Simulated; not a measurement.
# 2H-WOS bilayer (AA) in a perpendicular field

Wanted: the out-of-plane response of the 2H-WOS bilayer (AA). A positive field points along +c.

Main program and level: unnamed code; plane-wave DFT, r2SCAN-D4, built-in PAW, in the first sound run; inputs show where later runs differ.

This is a report of a sequence of runs, with most program output left out.

## Step 1: The structure

The cell holds 6 atoms: 2 S, 2 W and 2 O. Its edges and angles: a = 3.053 Å, b = 3.053 Å, c = 48.994 Å, α = 90.0°, β = 90.0°, γ = 120.0°. Regions: layer 1: 2H-WOS, 3 atoms (1 S, 1 W and 1 O); layer 2: 2H-WOS, 3 atoms (1 S, 1 W and 1 O). Vacuum lies along c.

## Step 2: Relaxing the slab

The starting cell is a guess, so the in-plane lattice and the atoms are relaxed first, with the slab cut off from its images along the normal.

input.yaml reads:

```yaml
crystal:
  lattice:
    - [3.052956, 0.0, 0.0]
    - [-1.526478, 2.6439374526, 0.0]
    - [0.0, 0.0, 48.9944077149]
  atoms:
    - { symbol: S, position: [0.3333333333, 0.6666666667, 0.4082098536] }
    - { symbol: W, position: [0.0, 0.0, 0.4451970072] }
    - { symbol: O, position: [0.3333333333, 0.6666666667, 0.4698945233] }
    - { symbol: S, position: [0.3333333333, 0.6666666667, 0.5301054767] }
    - { symbol: W, position: [0.0, 0.0, 0.5670926303] }
    - { symbol: O, position: [0.3333333333, 0.6666666667, 0.5917901464] }
  periodic: [true, true, false]
kpoints:
  mp_grid: { grid: [12, 12, 1] }
hamiltonian:
  xc: r2scan
  dispersion: d4
scf:
  occupations: { method: fermi_dirac, width: 0.05 }
  convergence: { dr2_threshold: 1.0e-09 }
relax:
  f_tol: 0.004
  max_steps: 90
  cell: {}
output:
  write_potential: true
  write_density: true
  volumetric_format: npy
```

Started as:

```
dft run input.yaml --threads 4 --pin off --max-ram 6144MiB --backend cpu --events-out ev --progress --plain --runs-dir out
```

The job ended after 1.8 min (4 threads of Intel Xeon Platinum 8375C at 2.90GHz (Ice Lake), shared host; peak memory 1.5 GiB).

Relaxation path:

```
step  energy less that of the first step (eV)  largest force component (eV/Å)  volume (Å³)
   1                                   0.0000                          3.7019       395.47
   2                                  -1.0190                          1.2545       387.30
   3                                  -1.0953                          0.3269       374.63
   4                                  -1.1105                          0.0650       378.74
   5                                  -1.1107                          0.0112       378.24
   6                                  -1.1107                          0.0062       378.39
   7                                  -1.1107                          0.0019       378.36
  8*                                  -1.1090                          0.0020       378.36
```

Relaxation steps marked * repeat the geometry before them on a plane-wave basis chosen anew for their cell, so energy and pressure can jump there.

The run keeps the 6 symmetry operations that it works with, so distortions that break them were not tested.

```
cell as run  before  after  change
      a (Å)   3.053  2.986  -2.2 %
      b (Å)   3.053  2.986  -2.2 %
```

The atoms that moved most (Å, along periodic axes as changes of fractional coordinates times the final cell, across vacuum about the mean position):

```
atom     dx     dy      dz  length
  S4  0.000  0.000   0.222   0.222
  O3  0.000  0.000  -0.177   0.177
  W2  0.000  0.000  -0.122   0.122
  S1  0.000  0.000   0.066   0.066
  W5  0.000  0.000   0.034   0.034
  O6  0.000  0.000  -0.021   0.021
```

Final coordinates:

```cif
data_structure
_symmetry_space_group_name_H-M 'P 1'
_symmetry_Int_Tables_number 1
_cell_length_a 2.9862
_cell_length_b 2.9862
_cell_length_c 48.9944
_cell_angle_alpha 90.000
_cell_angle_beta 90.000
_cell_angle_gamma 120.000
_cell_volume 378.36
loop_
_atom_site_label
_atom_site_type_symbol
_atom_site_fract_x
_atom_site_fract_y
_atom_site_fract_z
_atom_site_occupancy
S1 S 0.33333 0.66667 0.40955 1
W2 W 0.00000 0.00000 0.44270 1
O3 O 0.33333 0.66667 0.46627 1
S4 S 0.33333 0.66667 0.53463 1
W5 W 0.00000 0.00000 0.56778 1
O6 O 0.33333 0.66667 0.59135 1
```

Numbers from this step:

- energy at zero smearing: -23746.9038 eV

The lattice constant a goes from 3.053 to 2.986 Å.

## Step 3: Atoms held, field 0

A sawtooth potential applies the field, turning back in the middle of the vacuum. With the dipole correction the typed value is the field outside the slab. The induced dipole is small, so the SCF threshold is tight.

The cell differs from the one that the last finished run ended in (c 48.994 → 26.907 Å).

input.yaml reads:

```yaml
crystal:
  lattice:
    - [2.9861847617, 0.0, 0.0]
    - [-1.4930923809, 2.586111864, 0.0]
    - [0.0, 0.0, 26.9071145233]
  atoms:
    - { symbol: S, position: [0.3333333333, 0.6666666667, 0.3344840262] }
    - { symbol: W, position: [0.0, 0.0, 0.3948375392] }
    - { symbol: O, position: [0.3333333333, 0.6666666667, 0.4377633092] }
    - { symbol: S, position: [0.3333333333, 0.6666666667, 0.5622363602] }
    - { symbol: W, position: [0.0, 0.0, 0.6226006356] }
    - { symbol: O, position: [0.3333333333, 0.6666666667, 0.6655159738] }
kpoints:
  mp_grid: { grid: [18, 18, 1] }
  band_path:
    path: [[0, 0, 0], [0.5, 0, 0], [0.33333333, 0.33333333, 0], [0, 0, 0]]
    npoints: 16
hamiltonian:
  xc: r2scan
  dispersion: d4
scf:
  occupations: { method: fermi_dirac, width: 0.05 }
  convergence: { dr2_threshold: 1.0e-10 }
efield:
  axis: 3
  dipole_correction: true
  ramp_position: 0.97
  ramp_width: 0.06
  amplitude: 0
output:
  dos: { projected: true, e_range: [-6, 5] }
  bader: true
  write_potential: true
  write_density: true
  volumetric_format: npy
  elf: true
```

Run time: 31 s. Hardware: 4 threads; peak memory 1.1 GiB.

This step gave:

| Quantity | Value |
| --- | --- |
| energy at zero smearing | -23746.9052 eV |
| dipole along the normal | -0.1352 e·Å |
| gap along the path | 0.1490 eV |
| smallest direct gap along the path | 1.057 eV |
| step between the vacuum levels | 3.167 eV |
| ionisation energy, upper face | 6.594 eV |
| electron affinity, upper face | 6.444 eV |
| ionisation energy, lower face | 3.426 eV |
| gap, the smaller of path and mesh | 0.1490 eV |

Running mean over a fixed 2.6 Å (it still follows the layers) of the planar mean; the ramp of the sawtooth is left out. Table of electron's electrostatic potential energy less the Fermi level by z:

```
z (Å)  electron's electrostatic potential energy less the Fermi level (eV)
  3.5                                                                 3.35
  4.0                                                                 3.35
  4.5                                                                 3.35
  5.0                                                                 3.35
  5.5                                                                 3.35
  6.0                                                                 3.33
  6.5                                                                 3.21
  7.0                                                                 2.63
  7.5                                                                0.521
  8.0                                                                -2.40
  8.5                                                                -5.02
  9.0                                                                -8.30
  9.5                                                                -12.7
 10.0                                                                -15.0
 10.5                                                                -15.0
 11.0                                                                -13.9
 11.5                                                                -10.8
 12.0                                                                -5.75
 12.5                                                                -1.17
 13.0                                                                 1.74
 13.5                                                                 2.16
 14.0                                                               -0.178
 14.5                                                                -2.88
 15.0                                                                -5.77
 15.5                                                                -10.1
 16.0                                                                -13.2
 16.5                                                                -13.6
 17.0                                                                -12.8
 17.5                                                                -10.3
 18.0                                                                -5.57
 18.5                                                               -0.578
 19.0                                                                 3.05
 19.5                                                                 5.54
 20.0                                                                 6.39
 20.5                                                                 6.50
 21.0                                                                 6.52
 21.5                                                                 6.52
 22.0                                                                 6.52
 22.5                                                                 6.52
 23.0                                                                 6.52
 23.5                                                                 6.52
```

The density of states has structure finer than the step of the table below, so its rows give means over 0.25 eV, whole bins alone (the curve runs from -6 to 2.05 eV). Peaks (eV: height): -5.390: 8.92, -4.980: 8.53, -4.840: 9.78, -3.350: 11.5, -2.990: 7.97, -2.860: 7.95, -1.530: 10.3.

The density of states by energy, zero at the Fermi level of the run, which the smearing sets inside the gap; means over each step:

energy (eV), density of states (states/eV a cell) and a bar:
```
    -5.75        5.2 ###########################
    -5.50        4.8 #########################
    -5.25        3.4 ##################
    -5.00        5.6 #############################
    -4.75        5.6 #############################
    -4.50        3.7 ###################
    -4.25        3.4 ##################
    -4.00        1.3 #######
    -3.75        1.2 ######
    -3.50        2.5 ############
    -3.25        5.3 ###########################
    -3.00        5.8 ##############################
    -2.75        5.5 ############################
    -2.50        0.9 ####
    -2.25        0.4 #
    -2.00        0.3 #
    -1.75        1.0 #####
    -1.50        4.0 #####################
    -1.25        2.1 ###########
    -1.00        0.4 ##
    -0.75        0.3 #
    -0.50        0.3 #
    -0.25        0.3 #
     0.00        0.1 
     0.25        0.5 ##
     0.50        3.7 ###################
     0.75        2.5 #############
     1.00        3.7 ###################
     1.25        2.5 #############
     1.50        3.7 ###################
     1.75        3.0 ################
```

Projected DOS per atom over height of the atomic layer and energy from the Fermi level. Layers: S W O S W O from below.

Ten even steps from '_' (0.00 states/eV) to '@' (2.59 states/eV), each cell a mean:
```
..--....==__
::@@..______
..**________
::##..______
::**________
____________
____________
____________
________..__
______..%%::
________..__
____________
__..__....__
..##::##--..
__--..%%::==
______::__..
______..__..
**--....____
%%::--..__::
--..::::..++
::__....--%%
..____----**
```
Columns: height of the atomic layer (Å) from 9 to 17.9 (not evenly spaced); rows upwards: energy from the Fermi level (eV) from -5.96 to 2.05.

Electronic bands along the path, in eV, zero at the Fermi level of the run, which the smearing sets inside the gap:

```
  point  band 23  band 24  band 25  band 26  band 27  band 28  band 29  band 30
      Γ    -2.47    -2.47    -1.60    -0.07     0.98     0.98     1.54     1.54
halfway    -3.19    -2.88    -2.83    -1.35     0.58     0.93     1.62     2.16
      M    -3.36    -2.97    -2.59    -1.52     1.13     1.61     2.31     2.62
halfway    -3.98    -3.34    -2.74    -1.24     0.65     1.73     2.16     2.81
      K    -4.56    -3.49    -2.62    -1.11     0.08     1.59     1.80     2.73
halfway    -3.67    -2.98    -2.83    -1.42     0.39     1.26     1.60     1.98
      Γ    -2.47    -2.47    -1.60    -0.07     0.98     0.98     1.54     1.54
```

Valence density in the ca plane at fractional y = 0.667, with atoms of S and O within 0.2 Å of it. It is the smooth field of the valence electrons, not physical close to the nuclei.

Values in e/Å³, 5 rows by 16 columns, each cell a mean:
```
0.0 0.0 0.0 0.0 0.0 0.2 0.3 0.9 0.3 0.0 0.0 0.1 0.3 0.9 0.4 0.1
0.0 0.0 0.0 0.0 0.0 0.4 0.5 0.6 0.5 0.1 0.0 0.3 0.5 0.6 0.5 0.2
0.0 0.0 0.0 0.0 0.1 0.9 0.9 0.4 3.1 0.9 0.1 0.8 0.9 0.4 2.6 1.5
0.0 0.0 0.0 0.0 0.2 0.8 0.8 0.4 4.4 1.3 0.1 0.8 0.8 0.4 3.7 2.1
0.0 0.0 0.0 0.0 0.1 0.6 0.7 0.5 0.8 0.2 0.0 0.5 0.8 0.5 0.8 0.4
```
Columns run along c (16.0 Å, from fractional 0.12 to 0.71 of the cell), rows up along a (3.0 Å). Atoms in or near the plane, at fractional coordinates: S at (0.33, 0.33), O at (0.44, 0.33), S at (0.56, 0.33), O at (0.67, 0.33).

Electrostatic potential energy in the ca plane at fractional y = 0.667, with atoms of S and O within 0.2 Å of it. With pseudopotentials it is smooth inside the atoms' cores, unlike the true potential.

Ten even steps from '0' (-38 eV) to '9' (7 eV), each cell a mean:
```
99999999999999988875336899999999988753468999
99999999999999988875336899999999988753468999
99999999999999876776557889999998767765678999
99999999999998521367776348999985213677763489
99999999999997201047882004999972110588820059
99999999999997202047882004999972120588820049
99999999999998510267776237999985102677762389
99999999999999866776567889999998667766678999
```
Columns run along c (16.0 Å, from fractional 0.12 to 0.71 of the cell; values clipped at the 3rd and 97th percentile), rows up along a (3.0 Å). Atoms in or near the plane, at fractional coordinates: S at (0.33, 0.33), O at (0.44, 0.33), S at (0.56, 0.33), O at (0.67, 0.33).

ELF in the ca plane at fractional y = 0.667, with atoms of S and O within 0.2 Å of it. It is the smooth field of the valence electrons, not physical close to the nuclei.

Ten even steps from '0' (0.00) to '9' (0.95), each cell a mean:
```
00000000000000000123331243111000001233312431
00000000000000000112321243111000001223212431
00000000000000024677774222255410036777742223
00000000000000368998787313688740079977863137
00000000000002579994157315757961189931663157
00000000000002589993157315747961189931563157
00000000000001368997687313788850079976863137
00000000000000025788874221356520047888742213
```
Columns run along c (16.0 Å, from fractional 0.07 to 0.66 of the cell), rows up along a (3.0 Å). Atoms in or near the plane, at fractional coordinates: S at (0.33, 0.33), O at (0.44, 0.33), S at (0.56, 0.33).

The gap is 0.15 eV, with the valence edge 6.59 eV and the conduction edge 6.44 eV under the upper vacuum level. Spin-orbit coupling, left out in this run, matters for the bands of elements this heavy.

## Step 4: Atoms held, field 0.1 V/Å

input.yaml, as its differences from that of step 3:

```diff
@@ -26,8 +26,6 @@
   dipole_correction: true
-  ramp_position: 0.97
-  ramp_width: 0.06
-  amplitude: 0
+  ramp_position: 0.939
+  ramp_width: 0.1074
+  amplitude: 0.1
 output:
-  dos: { projected: true, e_range: [-6, 5] }
-  bader: true
   write_potential: true
@@ -35,2 +33 @@
   volumetric_format: npy
-  elf: true
```

Run time: 18 s. Hardware: 4 threads; peak memory 1.1 GiB.

The dipole is -0.0934 e·Å, 0.0418 e·Å from its value without field, and the gap 0.081 eV.

## Step 5: Atoms held, field -0.1 V/Å

input.yaml, as its differences from that of step 4:

```diff
@@ -28,3 +28,3 @@
   ramp_width: 0.1074
-  amplitude: 0.1
+  amplitude: -0.1
 output:
```

The job ended after 18 s (4 threads; peak memory 1.1 GiB).

The dipole is -0.176 e·Å, -0.0404 e·Å from its value without field, and the gap 0.246 eV.

## Step 6: Atoms held, field 0.5 V/Å

input.yaml, as its differences from that of step 5:

```diff
@@ -26,5 +26,5 @@
   dipole_correction: true
-  ramp_position: 0.939
-  ramp_width: 0.1074
-  amplitude: -0.1
+  ramp_position: 0.8783
+  ramp_width: 0.2288
+  amplitude: 0.5
 output:
```

It took 18 s on 4 threads; peak memory 1.1 GiB; 71 s of CPU time.

The dipole is 0.0793 e·Å, 0.214 e·Å from its value without field.

## Step 7: Atoms held, field -0.3 V/Å

input.yaml, as its differences from that of step 6:

```diff
@@ -26,6 +26,8 @@
   dipole_correction: true
-  ramp_position: 0.8783
-  ramp_width: 0.2288
-  amplitude: 0.5
+  ramp_position: 0.9364
+  ramp_width: 0.1127
+  amplitude: -0.3
 output:
+  dos: { projected: true, e_range: [-6, 5] }
+  bader: true
   write_potential: true
@@ -33 +35,2 @@
   volumetric_format: npy
+  elf: true
```

Run time: 32 s. Hardware: 4 threads; peak memory 1.1 GiB; 2.1 min of CPU time.

The dipole is -0.251 e·Å, -0.116 e·Å from its value without field, and the gap 0.558 eV.

(Continued in part 2 of 2.)

[Logs are printed without paths, hosts, clocks, repeated set-up lines and the standing remarks that a program may print on its own settings, such as how far it seeks lower states.]

[Hosts, paths, dates, database ids (printed as entryN), source tags and the programs' standing remarks are cut or masked in the printed files.]

[Maps of the electrostatic potential energy from the program leave out the sawtooth potential of an applied field or a dipole correction, so their vacuum need not be flat; planar profiles and work functions include it.]

[The density of states shown here was stored with 400 of the rows of the run's finer table, so its peaks can read low, often by over a quarter, or be missed, and its means over a window can be off by a tenth or more.]
